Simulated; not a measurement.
# LiF in AlN: predicting the transmission of holes through a thicker layer

How it was computed: unnamed code, plane waves with PAW datasets, r2SCAN. A layer of LiF (rock salt 001) is set into AlN (rock salt 001), which serves as both leads, on a net of side 2.878 Å (strains of 0.0 and 0.0 % against typed lattice constants near PBE's; against this functional's own they differ, even in sign), with spacings from relaxations of each crystal; the joins are as laid, not relaxed. T is the transmission of one spin for holes 0.15 eV into the lead's valence band (from the first grid energy with a channel), at the zone centre across the current, summed over the channels open there; d is the cell's length less the lead's stretch. The valence offset, layer less lead, is −6.37 eV between the band edges, whatever their valley.

The runs shown:

| stack (planes) | d (Å) | T |
| --- | --- | --- |
| AlN 9 / LiF 2 | 3.96 | 3.48e−4 |
| AlN 9 / LiF 4 | 7.90 | 2.72e−7 |
| AlN 9 / LiF 6 | 11.84 | 2.47e−10 |

Q: A further stack, AlN 9 / LiF 8, has d = 15.77 Å. Fit T ∝ exp(−βd) to the rows shown and predict its T.

**Worked fit.** Take y = ln T: −7.96, −15.12 and −22.12. The means are d = 7.90 Å and y = −15.07; Σ(Δd Δy) = −55.79 and Σ(Δd)² = 31.05, so the slope is −1.797 Å⁻¹ (β = 1.797 Å⁻¹). At d = 15.77 Å, y = −15.07 − 1.797 × 7.87 = −29.21, or T = 2.07e−13.

Check: The run gave T = 2.22e−13. The prediction is 0.929 times that, a miss under 10 %.

**Limits.** The energy is tied to a grid of 0.11 eV, and to each cell's own Fermi level, so its depth in the band drifts by up to a step between stacks, which bends ln T. Semilocal functionals make gaps too small, often by an eV or more, which enters masses, offsets and β. No spin-orbit coupling. Series are chosen for lead steps under 40 meV (30 for wells), a barrier that blocks and a steady trend in the rows shown; the data set holds 236 series of this kind, and not all pass.

Measured cost of this study's runs, whether or not they are used above (r2SCAN), all on 4 threads of Arm Neoverse V2, shared host:

| run | formula | atoms | k-mesh | cutoff | runs | wall time |
| --- | --- | --- | --- | --- | --- | --- |
| cell relaxation | AlN | 4 | 8×8×6 | 500 eV | 1 | 4 s |
| SCF and bands | AlN | 4 | 8×8×6 | 500 eV | 1 | 2.6 s |
| cell relaxation | LiF | 4 | 8×8×6 | 500 eV | 1 | 5 s |
| SCF and bands | LiF | 4 | 8×8×6 | 500 eV | 1 | 2.4 s |
| SCF and transmission | Li2Al9N9F2 | 22 | 8×8×1 | 500 eV | 1 | 12 s |
| SCF and transmission | Li4Al9N9F4 | 26 | 8×8×1 | 500 eV | 1 | 17 s |
| SCF and transmission | Li2Al3N3F2 | 30 | 8×8×1 | 500 eV | 1 | 24 s |
| SCF, transmission and DOS | Li8Al9N9F8 | 34 | 8×8×1 | 500 eV | 2 | 29 to 31 s each |
| align-bands (post-processing) | Li8Al9N9F8 | 34 | – | – | 1 | 0.07 s |
| relaxation of atoms | Li8Al9N9F8 | 34 | 8×8×1 | 500 eV | 1 | 88 s |
